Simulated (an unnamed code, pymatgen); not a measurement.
# Diffraction from TiFe3B with strain component zz

Space group Pm-3m (no. 221), a = 3.7455 Å.

| site | atom | x | y | z |
| --- | --- | --- | --- | --- |
| 3c | Fe | 1/2 | 0 | 1/2 |
| 1a | Ti | 0 | 0 | 0 |
| 1b | B | 1/2 | 1/2 | 1/2 |

A made-up structure: cell and coordinates come from a PBEsol relaxation of a made-up starting structure.

The pattern is calculated, not measured: kinematic powder X-ray diffraction, neutral independent atoms without anomalous dispersion, Lorentz-polarisation factor of an unpolarised beam without monochromator (pymatgen; no thermal factor).

Radiation: Cr Kα (mean) X-rays, λ = 2.291 Å; lines of intensity 1 or more. The frame has x along a, y in the ab plane and z along c*. The series: strain component zz, fractional coordinates held.

Lines within 0.002° are merged and each list is scaled to its strongest, cut at its first lines and, in the strained lists, at 1. Unstrained pattern:

| 2θ (°) | d (Å) | I | hkl |
| --- | --- | --- | --- |
| 35.616 | 3.7455 | 3.5 | 100 |
| 63.973 | 2.1625 | 100.0 | 111 |
| 75.420 | 1.8728 | 53.6 | 200 |
| 86.292 | 1.6750 | 1.1 | 210 |

Strain +0.003: cell a = 3.7455 Å, b = 3.7455 Å, c = 3.7567 Å, α = 90.00°, β = 90.00°, γ = 90.00°; space group P4/mmm.

| 2θ (°) | I | hkl |
| --- | --- | --- |
| 35.506 | 1.2 | 001 |
| 35.616 | 2.3 | 100 |
| 63.901 | 100.0 | 111 |
| 75.155 | 18.0 | 002 |
| 75.420 | 35.6 | 200 |

Strain +0.008: cell a = 3.7455 Å, b = 3.7455 Å, c = 3.7755 Å, α = 90.00°, β = 90.00°, γ = 90.00°; space group P4/mmm.

```tsv
2θ (°)	I	hkl
35.324	1.2	001
35.616	2.3	100
63.784	100.0	111
74.718	18.2	002
75.420	35.4	200
```

Strain +0.015: cell a = 3.7455 Å, b = 3.7455 Å, c = 3.8017 Å, α = 90.00°, β = 90.00°, γ = 90.00°; space group P4/mmm.

| 2θ (°) | I | hkl |
| --- | --- | --- |
| 35.073 | 1.2 | 001 |
| 35.616 | 2.3 | 100 |
| 63.622 | 100.0 | 111 |
| 74.116 | 18.4 | 002 |
| 75.420 | 35.2 | 200 |

At strain +0.015, 111 at 63.973° moves to 63.622°; 200 at 75.420° splits into 74.116° (002) and 75.420° (200); 100 at 35.616° splits into 35.073° (001) and 35.616° (100). The symmetry falls from Pm-3m to P4/mmm. A line shifts by Δ(2θ) = −2 tan θ Δd/d, more at high angle for equal Δd/d.

Wall times in the study that this comes from, which may hold more runs than are used here (TiFe3B), all on 4 threads of Arm Neoverse V1, shared host:

| program | run | level | atoms | k-mesh | cutoff | runs | wall time |
| --- | --- | --- | --- | --- | --- | --- | --- |
| pymatgen | X-ray powder pattern | – | – | – | – | 4 | 1.4 to 1.5 s each |
| unnamed code | cell relaxation | PBEsol, spin-polarised | 5 | 8×8×6 | 420 eV | 1 | 3 min |

[Logs are printed without paths, hosts, clocks, repeated set-up lines and the standing remarks that a program may print on its own settings, such as how far it seeks lower states.]

[A formula made up here can match a known compound.]
